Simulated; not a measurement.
# How the conductance of CuAu/AlN/Al changes with thickness, part 4 of 5

Aim: the conductance of CuAu/AlN/Al junctions as the barrier thickens. The lower electrode is CuAu L1_0(001), the upper one Al fcc(001); the barrier is AlN rock salt(001) (non-polar). In the first transport cell, after relaxation, the nearest pair of electrode and barrier is Au–Al at 2.85 Å, along the normal, at the lower face and Al–N at 2.09 Å, along the normal, at the upper one. All share a net of side 2.878 Å, which strains the lower electrode by +0.0 %, the upper one by +0.8 % and the barrier by +0.0 %, against typed lattice constants near PBE's. The first steps treat the bulk electrodes alone.

PBE DFT, plane waves, PAW files (the session's first sound run).

So far, transmission at the Fermi level (a spin, zone mean): step 5 (T(E) of the junction) 0.00168. Also channels of the lower lead: step 5 0.896.

**6. Conductance on a fine mesh, atomic planes in the barrier 2, gap between the electrodes 7.14 Å**

Level of this step: PBE DFT, plane waves, PAW files; ballistic transmission by layer matching between semi-infinite leads.

System of this step: CuAu/AlN/Al. The cell holds 27 atoms: 8 Au, 7 Cu, 2 N and 10 Al. Its edges and angles: a = 2.878 Å, b = 2.878 Å, c = 60.391 Å, α = 90.0°, β = 90.0°, γ = 90.0°. Regions: left electrode, 15 atoms (8 Au and 7 Cu); barrier, 4 atoms (2 N and 2 Al); right electrode, 8 atoms (8 Al). Vacuum lies along c.

The conductance needs T(E) within ten thermal energies of the Fermi level, on steps under 1.5 kT, and a finer mesh (28×28), since the current can rest on few wavevectors.

input.yaml

```yaml
crystal:
  lattice:
    - [2.878, 0.0, 0.0]
    - [0.0, 2.878, 0.0]
    - [0.0, 0.0, 60.3905410849]
  atoms:
    - { symbol: Au, position: [0.5, 0.5, 0.1159121921] }
    - { symbol: Cu, position: [0.0, 0.0, 0.1458737451] }
    - { symbol: Au, position: [0.5, 0.5, 0.175835298] }
    - { symbol: Cu, position: [0.0, 0.0, 0.2057968509] }
    - { symbol: Au, position: [0.5, 0.5, 0.2357584039] }
    - { symbol: Cu, position: [0.0, 0.0, 0.2657199568] }
    - { symbol: Au, position: [0.5, 0.5, 0.2956815097] }
    - { symbol: Cu, position: [0.0, 0.0, 0.3256430627] }
    - { symbol: Au, position: [0.5, 0.5, 0.3556046156] }
    - { symbol: Cu, position: [0.0, 0.0, 0.3855661686] }
    - { symbol: Au, position: [0.5, 0.5, 0.4155277215] }
    - { symbol: Cu, position: [0.0, 0.0, 0.4454892744] }
    - { symbol: Au, position: [0.5, 0.5, 0.4754508274] }
    - { symbol: Cu, position: [0.0, 0.0, 0.5054123803] }
    - { symbol: Au, position: [0.5, 0.5, 0.5351109514] }
    - { symbol: "N", position: [0.0, 0.0, 0.5842046569] }
    - { symbol: Al, position: [0.5, 0.5, 0.5823675697] }
    - { symbol: "N", position: [0.5, 0.5, 0.6187755323] }
    - { symbol: Al, position: [0.0, 0.0, 0.6168946858] }
    - { symbol: Al, position: [0.5, 0.5, 0.6533108718] }
    - { symbol: Al, position: [0.0, 0.0, 0.6865327853] }
    - { symbol: Al, position: [0.5, 0.5, 0.7194586224] }
    - { symbol: Al, position: [0.0, 0.0, 0.7523844595] }
    - { symbol: Al, position: [0.5, 0.5, 0.7853102966] }
    - { symbol: Al, position: [0.0, 0.0, 0.8182361337] }
    - { symbol: Al, position: [0.5, 0.5, 0.8511619708] }
    - { symbol: Al, position: [0.0, 0.0, 0.8840878079] }
kpoints:
  mp_grid: { grid: [10, 10, 1] }
scf:
  occupations: { method: fermi_dirac, width: 0.1 }
  max_iter: 150
hamiltonian:
  xc: pbe
output:
  transmission:
    kmesh: [28, 28]
    e_range: [-0.26, 0.27]
    de: 0.0375
    leads: [[6, 8], [23, 24]]
```

Launch:

```
> dft run input.yaml --threads 4 --pin off --max-ram 10240MiB --backend cpu --events-out ev --progress --plain --runs-dir out
```

Numbers of over 12 decimals in the logs are rounded to 6 here.

The program printed:

```text
[...]
Crystal: 27 atoms, lattice volume = 500.208 Å³
Basis set: ecut = 420 eV, 9749 PW (Γ)
Bands: 195, of which v1, the nominal top of the filled ones, is band 163 counted from 1 (162 counted from 0)
Symmetry: 8 space group operations
[...]
k-points: 21 of 100
[...]
SCF iter   1: F=—  HF=-157717.211072 eV  |F-HF|=—  |Δ(HF+E_count)|=         —  Δρ=5.50e-3  dr2=4.98e1  ethr=1.77e-3  ⟨swp⟩=7.3  Hψ=16758  notcnv=0  defer=93
[...]
SCF iter  10: F=-157717.038638 eV  HF=-157717.038638 eV  |F-HF|=2.93e-8  |Δ(HF+E_count)|=   9.96e-8  Δρ=1.99e-6  dr2=4.49e-8  ethr=3.08e-11  ⟨swp⟩=13.7  Hψ=16304  notcnv=0
SCF 1 converged in 10 iterations: F = -157717.038638 eV  dr2 = 4.49e-8
[...]
transmission: 480 of 4800 steps passed
transmission: 960 of 4800 steps passed
[...]
transmission: 4800 of 4800 steps passed
SCF converged after 10 iterations
Free energy (F): -157717.038638 eV
[...]
Internal energy: -157716.740067 eV  (E = F + TS)
E sigma→0 (E₀):  -157716.889353 eV
Entropy (-TS):   -0.298570 eV (-11.058 meV/atom)
Fermi energy:    10.334739 eV
[...]
--- Band table (eV; the first three rows and the last of 21) ---
  k-point 0: bands = [... 159 lower, 8.8724, 8.9005, 8.9005, 9.2299, 9.8451, 10.6745, 11.0899, 11.6347, ... 28 higher]
  k-point 1: bands = [... 159 lower, 8.8578, 8.8805, 9.3188, 9.5648, 10.2928, 11.1010, 11.3151, 12.0472, ... 28 higher]
  k-point 2: bands = [... 159 lower, 8.9453, 9.5140, 9.7089, 10.2737, 10.3180, 10.6463, 11.1514, 11.2677, ... 28 higher]
  k-point 20: bands = [... 159 lower, 10.2113, 10.6806, 11.0305, 11.0305, 11.4374, 11.4374, 11.4482, 11.5102, ... 28 higher]
--- Transmission ---
  basis      : 69 plane waves across, 40 finite elements along
  points     : 120, standing for a mesh of 28 x 28
  filling    : by the input's occupations and mesh, since the crystals that have channels conduct as metals do. If one of these is a semiconductor, that mesh has misplaced its level
[...]
filled         : 23.1 meV under the level at which it is neutral
    channels       : 9.298469e-1 a spin
    conductance    : 8.6787e14 S/m² at 300 K; may be off by some 0.0 % by where its bands' edges are placed, 5.6 % from the k-mesh, 0.1 % from the distance to neutral
    slowest decay  : 0.0066 /Å at (0.4286, 0.1071)
[...]
filled         : 1.6 meV under the level at which it is neutral
    channels       : 1.613520e0 a spin
[...]
slowest decay  : 0.0112 /Å at (0.5000, 0.4643)
  junction   : crystal 0 to crystal 1, 21.27 to 45.73 Å
    transmission   : 7.504440e-2 a spin
    conductance    : 7.0357e13 S/m² at 300 K (6.6673e13 on every other point, 7.0270e13 on every other energy)
    error estimate : 0.1 % from the energy spacing and 0.1 % from band edges of the leads and from resonances (wavevectors taken as independent; lower de), 14.6 % from the k-mesh, 16.6 % from the steps of its leads' Hamiltonians or their offsets (lay more layers), 0.2 % from the distance to neutral
    resistance     : 1.3307e-2 Ω µm² beyond half of each lead's own
```

Run time: 2.6 min. Hardware: 4 threads of Arm Neoverse V2, shared host; peak memory 2.9 GiB; 9.7 min of CPU time.

This step gave:

```yaml
free_energy: -157717.0386 eV
fermi_energy: 10.33 eV
transmission_at_the_fermi_level_a_spin_zone_mean: 0.07504
channels_of_the_lower_lead: 0.9298
channels_of_the_upper_lead: 1.614
potential_step_in_the_lower_lead: 6.1 meV
ballistic_conductance_of_the_lower_lead: 8.68e14 S/m²
potential_step_in_the_upper_lead: 36.2 meV
ballistic_conductance_of_the_upper_lead: 1.51e15 S/m²
junction_conductance: 7.04e13 S/m²
error_estimates_by_source_in_the_log_s_order: 0.1, 0.1, 14.6, 16.6, 0.2 %
resistance_area_product_beyond_the_leads: 0.01331 Ω um²
```

One spin. Transmission, zone mean against energy, zero at the Fermi level:

```tsv
energy (eV)	transmission, zone mean
-0.260	0.0703
-0.223	0.0688
-0.185	0.0705
-0.147	0.0717
-0.110	0.0732
-0.072	0.0749
-0.035	0.0751
0.003	0.0750
0.040	0.0757
0.077	0.0751
0.115	0.0771
0.152	0.0785
0.190	0.0809
0.228	0.0788
0.265	0.0792
```

One spin. Open channels, zone mean against energy, zero at the Fermi level:

```tsv
energy (eV)	lower lead	upper lead
-0.260	0.879	1.59
-0.223	0.874	1.54
-0.185	0.853	1.57
-0.147	0.869	1.58
-0.110	0.899	1.60
-0.072	0.925	1.58
-0.035	0.925	1.59
0.003	0.930	1.61
0.040	0.915	1.64
0.077	0.925	1.67
0.115	0.915	1.69
0.152	0.920	1.68
0.190	0.925	1.67
0.228	0.925	1.69
0.265	0.935	1.69
```

Transmission over k1 and k2. At 0.0025 eV from the Fermi level.

Values, 12 rows by 16 columns, each cell a mean:
```
0.003 0.034 0.038 0.015 0.004 0.036 0.077 0.150 0.128 0.119 0.059 0.019 0.003 0.028 0.039 0.021
0.016 0.038 0.051 0.014 0.003 0.027 0.208 0.329 0.356 0.296 0.115 0.008 0.005 0.029 0.051 0.033
0.003 0.008 0.008 0.002 0.001 0.082 0.079 0.066 0.058 0.076 0.079 0.048 0.000 0.005 0.008 0.006
0.015 0.028 0.012 0.083 0.003 0.002 0.014 0.036 0.045 0.026 0.007 0.001 0.053 0.039 0.017 0.026
0.066 0.067 0.185 0.192 0.017 0.018 0.079 0.167 0.200 0.131 0.047 0.013 0.021 0.297 0.092 0.096
0.039 0.153 0.391 0.110 0.047 0.049 0.176 0.335 0.390 0.271 0.112 0.034 0.033 0.298 0.268 0.123
0.069 0.128 0.325 0.154 0.037 0.037 0.140 0.276 0.323 0.221 0.088 0.026 0.025 0.324 0.205 0.142
0.046 0.045 0.077 0.172 0.006 0.007 0.038 0.089 0.109 0.067 0.021 0.005 0.048 0.181 0.036 0.062
0.005 0.010 0.005 0.021 0.003 0.002 0.014 0.038 0.046 0.028 0.006 0.002 0.017 0.006 0.008 0.008
0.011 0.020 0.023 0.007 0.001 0.102 0.220 0.204 0.179 0.231 0.170 0.047 0.002 0.016 0.020 0.020
0.011 0.048 0.052 0.016 0.005 0.023 0.078 0.234 0.286 0.168 0.040 0.017 0.005 0.029 0.061 0.032
0.001 0.011 0.022 0.010 0.003 0.026 0.072 0.088 0.055 0.083 0.053 0.012 0.002 0.019 0.016 0.008
```
Columns: k1 (b1) from -0.5 to 0.464; rows upwards: k2 (b2) from -0.5 to 0.464.

G = 7.0e13 S/m² (1/G = 0.0142 Ω µm²). The largest error estimate is 17 %, from the leads' potential steps. In the worse lead the potential repeats within 36 meV, which the program flags as too much for a lead, so G carries that doubt. By hand, Landauer's formula with T at one energy: G = (e²/h) ΣT / A = 3.874e-5 S × 0.150 / 8.283 Å² = 7.0e13 S/m², with T summed over both spins. The printed value averages T over the Fermi window and is 1.0 times this.

**7. Conductance, atomic planes in the barrier 3, gap between the electrodes 9.21 Å**

System of this step: CuAu/AlN/Al. The cell holds 29 atoms: 8 Au, 7 Cu, 3 N and 11 Al. Its edges and angles: a = 2.878 Å, b = 2.878 Å, c = 62.464 Å, α = 90.0°, β = 90.0°, γ = 90.0°. Regions: left electrode, 15 atoms (8 Au and 7 Cu); barrier, 6 atoms (3 N and 3 Al); right electrode, 8 atoms (8 Al). Vacuum lies along c.

Barrier layers are added or taken out in the middle, and the relaxed faces stay.

input.yaml

```yaml
crystal:
  lattice:
    - [2.878, 0.0, 0.0]
    - [0.0, 2.878, 0.0]
    - [0.0, 0.0, 62.4641508981]
  atoms:
    - { symbol: Au, position: [0.5, 0.5, 0.1120642785] }
    - { symbol: Cu, position: [0.0, 0.0, 0.1410312038] }
    - { symbol: Au, position: [0.5, 0.5, 0.1699981291] }
    - { symbol: Cu, position: [0.0, 0.0, 0.1989650544] }
    - { symbol: Au, position: [0.5, 0.5, 0.2279319797] }
    - { symbol: Cu, position: [0.0, 0.0, 0.256898905] }
    - { symbol: Au, position: [0.5, 0.5, 0.2858658303] }
    - { symbol: Cu, position: [0.0, 0.0, 0.3148327556] }
    - { symbol: Au, position: [0.5, 0.5, 0.343799681] }
    - { symbol: Cu, position: [0.0, 0.0, 0.3727666063] }
    - { symbol: Au, position: [0.5, 0.5, 0.4017335316] }
    - { symbol: Cu, position: [0.0, 0.0, 0.4307004569] }
    - { symbol: Au, position: [0.5, 0.5, 0.4596673822] }
    - { symbol: Cu, position: [0.0, 0.0, 0.4886343075] }
    - { symbol: Au, position: [0.5, 0.5, 0.5173469811] }
    - { symbol: "N", position: [0.0, 0.0, 0.5648109327] }
    - { symbol: Al, position: [0.5, 0.5, 0.563034831] }
    - { symbol: "N", position: [0.5, 0.5, 0.5981521646] }
    - { symbol: Al, position: [0.0, 0.0, 0.5962595722] }
    - { symbol: "N", position: [0.0, 0.0, 0.631430964] }
    - { symbol: Al, position: [0.5, 0.5, 0.6296125557] }
    - { symbol: Al, position: [0.0, 0.0, 0.6648198409] }
    - { symbol: Al, position: [0.5, 0.5, 0.6969388931] }
    - { symbol: Al, position: [0.0, 0.0, 0.7287716979] }
    - { symbol: Al, position: [0.5, 0.5, 0.7606045026] }
    - { symbol: Al, position: [0.0, 0.0, 0.7924373073] }
    - { symbol: Al, position: [0.5, 0.5, 0.8242701121] }
    - { symbol: Al, position: [0.0, 0.0, 0.8561029168] }
    - { symbol: Al, position: [0.5, 0.5, 0.8879357215] }
kpoints:
  mp_grid: { grid: [10, 10, 1] }
scf:
  occupations: { method: fermi_dirac, width: 0.1 }
  max_iter: 150
hamiltonian:
  xc: pbe
output:
  transmission:
    kmesh: [28, 28]
    e_range: [-0.26, 0.27]
    de: 0.0375
    leads: [[6, 8], [25, 26]]
```

The program printed:

```text
[...]
Crystal: 29 atoms, lattice volume = 517.383 Å³
Basis set: ecut = 420 eV, 10085 PW (Γ)
Bands: 200, of which v1, the nominal top of the filled ones, is band 167 counted from 1 (166 counted from 0)
Symmetry: 8 space group operations
[...]
k-points: 21 of 100
[...]
SCF iter   1: F=—  HF=-158641.191126 eV  |F-HF|=—  |Δ(HF+E_count)|=         —  Δρ=6.96e-3  dr2=1.02e2  ethr=1.77e-3  ⟨swp⟩=7.1  Hψ=17166  notcnv=0  defer=106
[...]
SCF iter  11: F=-158640.873903 eV  HF=-158640.873903 eV  |F-HF|=1.38e-8  |Δ(HF+E_count)|=   1.15e-8  Δρ=1.86e-6  dr2=1.96e-8  ethr=3.00e-11  ⟨swp⟩=3.3  Hψ=8667  notcnv=0
SCF 1 converged in 11 iterations: F = -158640.873903 eV  dr2 = 1.96e-8
[...]
transmission: 540 of 5400 steps passed
transmission: 1080 of 5400 steps passed
[...]
transmission: 5400 of 5400 steps passed
SCF converged after 11 iterations
Free energy (F): -158640.873903 eV
[...]
Internal energy: -158640.577206 eV  (E = F + TS)
E sigma→0 (E₀):  -158640.725554 eV
Entropy (-TS):   -0.296697 eV (-10.231 meV/atom)
Fermi energy:    10.394843 eV
[...]
--- Band table (eV; the first three rows and the last of 21) ---
  k-point 0: bands = [... 163 lower, 8.9607, 8.9607, 9.0174, 9.3106, 9.9132, 10.7934, 11.1256, 11.6869, ... 29 higher]
  k-point 1: bands = [... 163 lower, 8.9406, 8.9584, 9.4415, 9.5937, 10.3705, 11.2274, 11.3133, 12.1204, ... 29 higher]
  k-point 2: bands = [... 163 lower, 9.0255, 9.5982, 9.7239, 10.3585, 10.3679, 10.7042, 11.2380, 11.3189, ... 29 higher]
  k-point 20: bands = [... 163 lower, 10.2666, 10.7425, 11.0911, 11.0911, 11.4250, 11.4948, 11.4948, 11.5670, ... 29 higher]
--- Transmission ---
  basis      : 69 plane waves across, 45 finite elements along
  points     : 120, standing for a mesh of 28 x 28
[...]
filled         : 23.0 meV under the level at which it is neutral
    channels       : 9.298469e-1 a spin
[...]
slowest decay  : 0.0065 /Å at (0.4286, 0.1071)
[...]
filled         : 0.7 meV under the level at which it is neutral
    channels       : 1.613520e0 a spin
[...]
slowest decay  : 0.0108 /Å at (0.5000, 0.4643)
  junction   : crystal 0 to crystal 1, 21.27 to 47.81 Å
    transmission   : 1.318470e-2 a spin
[...]
resistance     : 7.9419e-2 Ω µm² beyond half of each lead's own
```

The job ended after 2.8 min (4 threads; peak memory 3.1 GiB; 10 min of CPU time).

Numbers from this step:

```yaml
free_energy: -158640.8739 eV
fermi_energy: 10.39 eV
transmission_at_the_fermi_level_a_spin_zone_mean: 0.01318
potential_step_in_the_lower_lead: 5.9 meV
potential_step_in_the_upper_lead: 36.7 meV
junction_conductance: 1.24e13 S/m²
error_estimates_by_source_in_the_log_s_order: 0.1, 0, 34, 20.3, 3.1 %
resistance_area_product_beyond_the_leads: 0.07942 Ω um²
```

One spin. Transmission, zone mean against energy, zero at the Fermi level:

```tsv
energy (eV)	transmission, zone mean
-0.260	0.0158
-0.223	0.0152
-0.185	0.0150
-0.147	0.0150
-0.110	0.0152
-0.072	0.0148
-0.035	0.0140
0.003	0.0132
0.040	0.0137
0.077	0.0118
0.115	0.0118
0.152	0.0120
0.190	0.0121
0.228	0.0121
0.265	0.0118
```

One spin. Table of open channels, zone mean by energy, zero at the Fermi level:

```tsv
energy (eV)	lower lead	upper lead
-0.260	0.879	1.59
-0.223	0.874	1.54
-0.185	0.853	1.57
-0.147	0.869	1.58
-0.110	0.899	1.60
-0.072	0.925	1.58
-0.035	0.925	1.59
0.003	0.930	1.61
0.040	0.915	1.64
0.077	0.925	1.67
0.115	0.915	1.69
0.152	0.920	1.68
0.190	0.925	1.68
0.228	0.925	1.67
0.265	0.935	1.69
```

Transmission over k1 and k2. At 0.0025 eV from the Fermi level.

Ten even steps from '0' (0.000) to '9' (0.160), each cell a mean:
```
0000000000001101100000000000
0000000000000111000000000000
0000000000000111000000000000
0000000000058777850000000000
0000000001100000001100000000
0000000000000000000000000000
0000001000000000000000100000
0000011000000000000000110000
0000081000001232100000180000
0110190000013575310000091011
0010290000025898520000092010
0110190000013676310000091011
0000081000001333100000180000
0000031000000010000000130000
0000001000000000000000100000
0000000000000000000000000000
0000000000000000000000000000
0000000000157767751000000000
0000000000001222100000000000
0000000000000000000000000000
0000000000001101100000000000
0000000000000000000000000000
```
Columns: k1 (b1) from -0.5 to 0.464; rows upwards: k2 (b2) from -0.5 to 0.464.

G = 1.2e13 S/m² (1/G = 0.0803 Ω µm²), 0.18 times the step before of this kind. The largest error estimate is 34 %, from the mesh across the current. In the worse lead the potential repeats within 37 meV, which the program flags as too much for a lead, so G carries that doubt.

**8. Conductance on a fine mesh, 31 atoms**

System of this step: CuAu/AlN/Al. The cell holds 31 atoms: 8 Au, 7 Cu, 4 N and 12 Al. Its edges and angles: a = 2.878 Å, b = 2.878 Å, c = 64.538 Å, α = 90.0°, β = 90.0°, γ = 90.0°. Regions: left electrode, 15 atoms (8 Au and 7 Cu); barrier, 8 atoms (4 N and 4 Al); right electrode, 8 atoms (8 Al). Vacuum lies along c.

Barrier layers are added or taken out in the middle, and the relaxed faces stay.

input.yaml

```yaml
crystal:
  lattice:
    - [2.878, 0.0, 0.0]
    - [0.0, 2.878, 0.0]
    - [0.0, 0.0, 64.5377607113]
  atoms:
    - { symbol: Au, position: [0.5, 0.5, 0.1084636331] }
    - { symbol: Cu, position: [0.0, 0.0, 0.1364998459] }
    - { symbol: Au, position: [0.5, 0.5, 0.1645360587] }
    - { symbol: Cu, position: [0.0, 0.0, 0.1925722716] }
    - { symbol: Au, position: [0.5, 0.5, 0.2206084844] }
    - { symbol: Cu, position: [0.0, 0.0, 0.2486446972] }
    - { symbol: Au, position: [0.5, 0.5, 0.27668091] }
    - { symbol: Cu, position: [0.0, 0.0, 0.3047171228] }
    - { symbol: Au, position: [0.5, 0.5, 0.3327533356] }
    - { symbol: Cu, position: [0.0, 0.0, 0.3607895484] }
    - { symbol: Au, position: [0.5, 0.5, 0.3888257612] }
    - { symbol: Cu, position: [0.0, 0.0, 0.4168619741] }
    - { symbol: Au, position: [0.5, 0.5, 0.4448981869] }
    - { symbol: Cu, position: [0.0, 0.0, 0.4729343997] }
    - { symbol: Au, position: [0.5, 0.5, 0.5007245299] }
    - { symbol: "N", position: [0.0, 0.0, 0.5466634563] }
    - { symbol: Al, position: [0.5, 0.5, 0.544944421] }
    - { symbol: "N", position: [0.5, 0.5, 0.578905134] }
    - { symbol: Al, position: [0.0, 0.0, 0.5771299398] }
    - { symbol: "N", position: [0.0, 0.0, 0.6110636075] }
    - { symbol: Al, position: [0.5, 0.5, 0.6092318245] }
    - { symbol: "N", position: [0.5, 0.5, 0.6432731531] }
    - { symbol: Al, position: [0.0, 0.0, 0.6415131706] }
    - { symbol: Al, position: [0.5, 0.5, 0.6755892394] }
    - { symbol: Al, position: [0.0, 0.0, 0.7066763008] }
    - { symbol: Al, position: [0.5, 0.5, 0.7374863118] }
    - { symbol: Al, position: [0.0, 0.0, 0.7682963228] }
    - { symbol: Al, position: [0.5, 0.5, 0.7991063338] }
    - { symbol: Al, position: [0.0, 0.0, 0.8299163449] }
    - { symbol: Al, position: [0.5, 0.5, 0.8607263559] }
    - { symbol: Al, position: [0.0, 0.0, 0.8915363669] }
kpoints:
  mp_grid: { grid: [10, 10, 1] }
scf:
  occupations: { method: fermi_dirac, width: 0.1 }
  max_iter: 150
hamiltonian:
  xc: pbe
output:
  transmission:
    kmesh: [28, 28]
    e_range: [-0.26, 0.27]
    de: 0.0375
    leads: [[6, 8], [27, 28]]
```

The program printed:

```text
[...]
Crystal: 31 atoms, lattice volume = 534.559 Å³
Basis set: ecut = 420 eV, 10427 PW (Γ)
Bands: 205, of which v1, the nominal top of the filled ones, is band 171 counted from 1 (170 counted from 0)
Symmetry: 8 space group operations
[...]
k-points: 21 of 100
[...]
channels       : 9.298469e-1 a spin
[...]
slowest decay  : 0.0065 /Å at (0.4286, 0.1071)
[...]
filled         : 1.3 meV under the level at which it is neutral
    channels       : 1.613520e0 a spin
[...]
slowest decay  : 0.0111 /Å at (0.5000, 0.4643)
  junction   : crystal 0 to crystal 1, 21.27 to 49.88 Å
    transmission   : 2.153818e-3 a spin
[...]
resistance     : 4.9370e-1 Ω µm² beyond half of each lead's own
[key lines of the parts left out:]
SCF converged after 11 iterations
Free energy (F): -159564.734345 eV
Fermi energy:    10.450612 eV
```

The job ended after 2.9 min (4 threads; peak memory 3.2 GiB).

One spin. Transmission, zone mean against energy, zero at the Fermi level:

```tsv
energy (eV)	transmission, zone mean
-0.260	0.00275
-0.223	0.00247
-0.185	0.00232
-0.147	0.00223
-0.110	0.00219
-0.072	0.00219
-0.035	0.00218
0.003	0.00215
0.040	0.00269
0.077	0.00210
0.115	0.00211
0.152	0.00209
0.190	0.00206
0.228	0.00206
0.265	0.00209
```

G = 2.0e12 S/m² (1/G = 0.495 Ω µm²), 0.16 times the step before of this kind. The largest error estimate is 8.8 %, from the mesh across the current. In the worse lead the potential repeats within 36 meV, which the program flags as too much for a lead, so G carries that doubt.

(Continued in part 5 of 5.)

[Logs are printed without paths, hosts, clocks, repeated set-up lines and the standing remarks that a program may print on its own settings, such as how far it seeks lower states.]

[Hosts, paths, dates, database ids (printed as entryN), source tags and the programs' standing remarks are cut or masked in the printed files.]
